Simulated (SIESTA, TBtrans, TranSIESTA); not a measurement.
# Transport through 7 atomic layers of AlAs(001), As-terminated, between Au(100) leads (relaxed at zero bias, lead layers held), part 4 of 4

Aim: how much does the transmission of 7 atomic layers of AlAs(001), As-terminated, between Au(100) leads (relaxed at zero bias, lead layers held) hang on the level of theory, and what does each level cost? The current runs along the third cell vector; the first and last atoms are layers of the leads.

SIESTA 5.4.2, TranSIESTA 5.4.2 and TBtrans 5.4.2; PBE, numerical atomic orbitals (DZP), PseudoDojo norm-conserving files converted to PSML; other levels are named step by step (the session's first sound run).

So far, conductance (G₀): step 5 (T(E) at 0 V) 0.0842; step 7 (case periodic cell) 0.0876; step 9 (case basis SZP, periodic cell) 0.0754; step 11 (LDA PseudoDojo norm-conserving, case functional LDA, periodic …) 0.108.

**13. T(E) at 0 V (run 2)**

This step: PBE, numerical atomic orbitals (DZP), PseudoDojo norm-conserving files converted to PSML; Hamiltonian of the periodic cell between leads' self-energies (TBtrans 5.4.2).

File TBT.fdf:

```
TS.Voltage 0 eV
TBT.HS DEV.TSHS
%block TBT.k
  24 0 0 0.0
  0 24 0 0.0
  0 0 1 0.0
%endblock TBT.k
%block TBT.Contour.line
  from -0.62 eV to 0.62 eV
  delta 0.04 eV
  method mid-rule
%endblock TBT.Contour.line
TBT.T.Bulk true
TBT.DOS.Gf true
TBT.T.Eig 0
TBT.Elecs.Eta 0.0001 eV
%include DEV.fdf
```

Command:

```bash
> OMP_NUM_THREADS=1 mpirun -n 4 tbtrans TBT.fdf > dense.tbt0.out
```

The log of the run:

```text
[set-up: chosen lines alone; mixer, timer, moment and ruler lines and repeats of a warning are left out throughout]
                           *  WELCOME TO TBtrans  *
reinit: Reading from file TBT.fdf
reinit: System Label: DEV
tbt: Number of transport k-points = 290
tbt: Electronic temperature (reference)             =  300.0000 K
tbt: No applied bias
tbt:           >> Electrodes <<
tbt: >> Left
tbt:   Chemical shift                               =    0.000000 eV
tbt:   Electronic temperature                       =  300.000000 K
[...]
tbt:   Electronic temperature                       =  300.000000 K
tbt:   Electrode self-energy imaginary Eta          =  0.1000E-03 eV
ts:              >> TBtrans contour <<
 Left principal cell is perfect!
 Right principal cell is perfect!
Region (17): [A]-device
  [ 9 -- 25 ]
  [ 1 -- 8 ]
  [ 9 -- 14 ]
  [ 26 -- 33 ]
  [ 20 -- 25 ]
Region (4): [TRI] device region
tbt: [memory] sum of electrode and sparse: 10.394 MB
tbt: Estimated file size of DEV.TBT.nc: 20.866 MB
[...]
Currents (ensure entire Fermi function window):
Left -> Right, V [V] / I [A]:  0.00000     V /  0.00000     A
Left -> Right, V [V] / P [W]:  0.00000     V /  0.00000     W
```

Run time: 15 min. Hardware: 4 MPI ranks of Arm Neoverse V1, shared host; peak memory 0.22 GiB.

One spin. The transmission by energy, zero at the Fermi level:

| energy (eV) | transmission |
| --- | --- |
| -0.600 | 0.102 |
| -0.560 | 0.103 |
| -0.520 | 0.104 |
| -0.480 | 0.0939 |
| -0.440 | 0.0904 |
| -0.400 | 0.0927 |
| -0.360 | 0.0955 |
| -0.320 | 0.0903 |
| -0.280 | 0.0886 |
| -0.240 | 0.0938 |
| -0.200 | 0.0914 |
| -0.160 | 0.0931 |
| -0.120 | 0.102 |
| -0.080 | 0.105 |
| -0.040 | 0.0941 |
| 0.000 | 0.102 |
| 0.040 | 0.0978 |
| 0.080 | 0.0946 |
| 0.120 | 0.0986 |
| 0.160 | 0.0927 |
| 0.200 | 0.0977 |
| 0.240 | 0.100 |
| 0.280 | 0.112 |
| 0.320 | 0.114 |
| 0.360 | 0.105 |
| 0.400 | 0.102 |
| 0.440 | 0.0989 |
| 0.480 | 0.103 |
| 0.520 | 0.105 |
| 0.560 | 0.107 |
| 0.600 | 0.114 |

The conductance is 0.0987 G0, 17 % over that of the case PBE, DZP. Per area that is a resistance of 0.0227 Ω µm², or 21.5 fΩ m² once the contact resistance of the lead's 1.891 channels (thermal mean) is taken off.

**14. The ladder of levels**

This step: transmission of one junction over levels of basis, functional and code, with cost (SIESTA post-processed).

The levels are set side by side. They share one geometry, unless a row names other leads, so they differ by the settings that each row names.

Times from shared hosts. Ladder, by row:

| level | program | T at E_F, sum over listed spins | conductance (G0) | r.m.s. of T(E) from the first row | core-minutes, all zero-bias steps |
| --- | --- | --- | --- | --- | --- |
| PBE, DZP | TBtrans | 0.07783 | 0.08416 | 0 | 43.8 |
| periodic cell | TBtrans | 0.08211 | 0.08762 | 0.004688 | 37.46 |
| basis SZP, periodic cell | TBtrans | 0.0689 | 0.07544 | 0.01299 | 14.03 |
| functional LDA, periodic cell | TBtrans | 0.1021 | 0.1082 | 0.01813 | 34.57 |
| periodic cell, transverse k mesh 24×24 | TBtrans | 0.1019 | 0.09872 | 0.01435 | 81.01 |

1e-10 stands for smaller values and for energies where a level's lead has no channel. Table of transmission by energy, zero at the Fermi level:

| energy (eV) | PBE, DZP | periodic cell | basis SZP, periodic cell | functional LDA, periodic cell | periodic cell, transverse k mesh … |
| --- | --- | --- | --- | --- | --- |
| -0.600 | 0.0773 | 0.0785 | 0.0774 | 0.0832 | 0.102 |
| -0.520 | 0.0800 | 0.0805 | 0.0763 | 0.0860 | 0.104 |
| -0.480 | 0.0842 | 0.0848 | 0.0814 | 0.0908 | 0.0939 |
| -0.440 | 0.0955 | 0.0957 | 0.0968 | 0.101 | 0.0904 |
| -0.360 | 0.115 | 0.115 | 0.0972 | 0.125 | 0.0955 |
| -0.280 | 0.0918 | 0.0945 | 0.0864 | 0.106 | 0.0886 |
| -0.240 | 0.0904 | 0.0932 | 0.0896 | 0.103 | 0.0938 |
| -0.200 | 0.0952 | 0.0975 | 0.0987 | 0.106 | 0.0914 |
| -0.120 | 0.100 | 0.104 | 0.0922 | 0.119 | 0.102 |
| -0.080 | 0.113 | 0.109 | 0.109 | 0.115 | 0.105 |
| -0.040 | 0.0913 | 0.0993 | 0.0765 | 0.139 | 0.0941 |
| 0.000 | 0.0778 | 0.0821 | 0.0689 | 0.102 | 0.102 |
| 0.040 | 0.0743 | 0.0768 | 0.0672 | 0.0917 | 0.0978 |
| 0.120 | 0.0967 | 0.104 | 0.0812 | 0.113 | 0.0986 |
| 0.200 | 0.101 | 0.0916 | 0.0909 | 0.0994 | 0.0977 |
| 0.240 | 0.116 | 0.121 | 0.0957 | 0.132 | 0.100 |
| 0.280 | 0.141 | 0.126 | 0.114 | 0.136 | 0.112 |
| 0.360 | 0.116 | 0.122 | 0.0995 | 0.152 | 0.105 |
| 0.440 | 0.104 | 0.102 | 0.0865 | 0.122 | 0.0989 |
| 0.480 | 0.101 | 0.101 | 0.0846 | 0.120 | 0.103 |
| 0.520 | 0.103 | 0.102 | 0.0852 | 0.122 | 0.105 |
| 0.600 | 0.110 | 0.107 | 0.0894 | 0.130 | 0.114 |

**15. Summary of results**

| Quantity | Value |
| --- | --- |
| conductance, PBE, DZP | 0.0842 G₀ |
| conductance, periodic cell | 0.0876 G₀ |
| conductance, basis SZP, periodic cell | 0.0754 G₀ |
| conductance, functional LDA, periodic cell | 0.108 G₀ |
| conductance, periodic cell, transverse k mesh 24×24 | 0.0987 G₀ |
| largest force component left on a free atom in the relaxation shown, at its settings | 0.0643 eV/Å |

In words: The conductance is 0.0842 G0 by PBE, DZP and spans 0.0754 (basis SZP, periodic cell) to 0.108 G0 (functional LDA, periodic cell) over the 5 levels of the ladder counted here; side tests aren't counted. So the choice matters moderately. In the case PBE, DZP the junction passes 4.4 % of what the lead's channels allow. Among rungs that give a conductance the cost spans 14 to 81 core-minutes on shared hosts, where costs within about 30 % count as alike and the number of cycles enters too; among the ladder's rungs the cheapest within 10 % of the conductance by PBE, DZP is periodic cell or PBE, DZP, a match at the Fermi level that need not hold over the whole curve. In the case basis SZP, periodic cell T(E) doesn't run one way near the Fermi level; it lies from 0.067 to 0.11 within 0.08 eV. T(E) is not on one transverse mesh throughout (12×12 and 24×24), so differences between cases hold the meshes' errors too. TranSIESTA warns that the electrodes have fewer than the 20 k-points along the current that it recommends. The first level has open boundaries; rungs on a periodic cell are best compared with each other, since against an open run the change of boundary enters too. The barrier is strained to the lead's lattice, with one termination and registry; semilocal functionals give it too small a gap. Spin-orbit coupling is left out. Of the session's 17 records, 4 are not shown: repeated electrode runs and relaxations, cycles of the same form as earlier ones, some side tests of settings, or summaries that rest on unsound runs.

[Logs are printed without paths, hosts, clocks, repeated set-up lines and the standing remarks that a program may print on its own settings, such as how far it seeks lower states.]

[Hosts, paths, dates, database ids (printed as entryN), source tags and the programs' standing remarks are cut or masked in the printed files.]

[The hand estimate by Mott's formula is printed only where it lies within 25 % of the full integral.]
